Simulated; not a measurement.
Entries from a set of simulations; values are calculated unless marked as measured.

## Electron–phonon scattering in BaCuAg in the AlB2 type

It takes space group P-6m2 (No. 187, hexagonal). The conventional cell has a = 4.656 Å, b = 4.656 Å, c = 4.471 Å, α = 90.00°, β = 90.00°, γ = 120.00°. Nearest to Ba lie 6 Cu at 3.50 Å and 6 Ag at 3.50 Å. Nearest to Cu lie 3 Ag at 2.69 Å and 6 Ba at 3.50 Å. Ag has 3 Cu at 2.69 Å and 6 Ba at 3.50 Å nearest. Farther neighbours are not listed.

```
method                                          : DFT PBE, scalar-relativistic, plane waves, PAW; PAW set soft_1
program                                         : unnamed code
settings of one run                             : cutoff 420 eV, 6×6×6 k-mesh, Methfessel-Paxton occupations, smearing width 0.2 eV, 12×12×12 scattering mesh, 3×3×2 q-mesh, PAW set soft 1
cost                                            : 9 runs, 29 min in all on 4 threads of INTEL XEON PLATINUM 8581C at 2.30GHz (Emerald Rapids), shared host (the runs of this entry)
notes                                           : The structure was built from a prototype and need not be the compound’s stable phase. The program’s warnings: eigensolver not converged and phonon interpolation lacks quadrupole term. The resistivity is not converged: the component that moves most changes by 53 % between the two finest meshes at 300 K. The structure is a hand-built model. In the run quoted no mode is imaginary at the wavevectors of the 3×3×2 mesh; wavevectors off that mesh are interpolated. Only scattering by harmonic phonons counts; impurities, grain boundaries and thermal expansion are left out. [rest of the remark cut]
run                                             : PBE, q 3×3×2, k 6×6×6, scattering 12×12×12
coupling constant λ                             : 0.236
log mean phonon energy ħω_log                   : 8.58 meV
states at the Fermi level                       : 0.636 states/eV/spin/cell
resistivity at 300 K                            : 13.0, 13.0, 23.5 μΩ cm (xx, yy, zz)
Drude plasma energy                             : 4.59, 4.59, 3.30 eV (xx, yy, zz)
resistivity times mean free path                : 16.6, 16.6, 29.7 × 10⁻¹⁶ Ω m² (xx, yy, zz)
Hall coefficient at 300 K                       : -42, -42, -70 (field along x, y, z) × 10⁻¹¹ m³/C
change between its two finest scattering meshes : λ 4 %, resistivity at 300 K 53 %
time of that run                                : 11 min
```

On the last rung that gave a resistivity at the base settings (q 3×3×2, k 6×6×6, scattering 12×12×12), BaCuAg in the AlB2 type has λ = 0.24 and a phonon-limited resistivity of 16.5 μΩ cm at 300 K.

[Logs are printed without paths, hosts, clocks, repeated set-up lines and the standing remarks that a program may print on its own settings, such as how far it seeks lower states.]

[Hosts, paths, dates, database ids (printed as entryN), source tags and the programs' standing remarks are cut or masked in the printed files.]
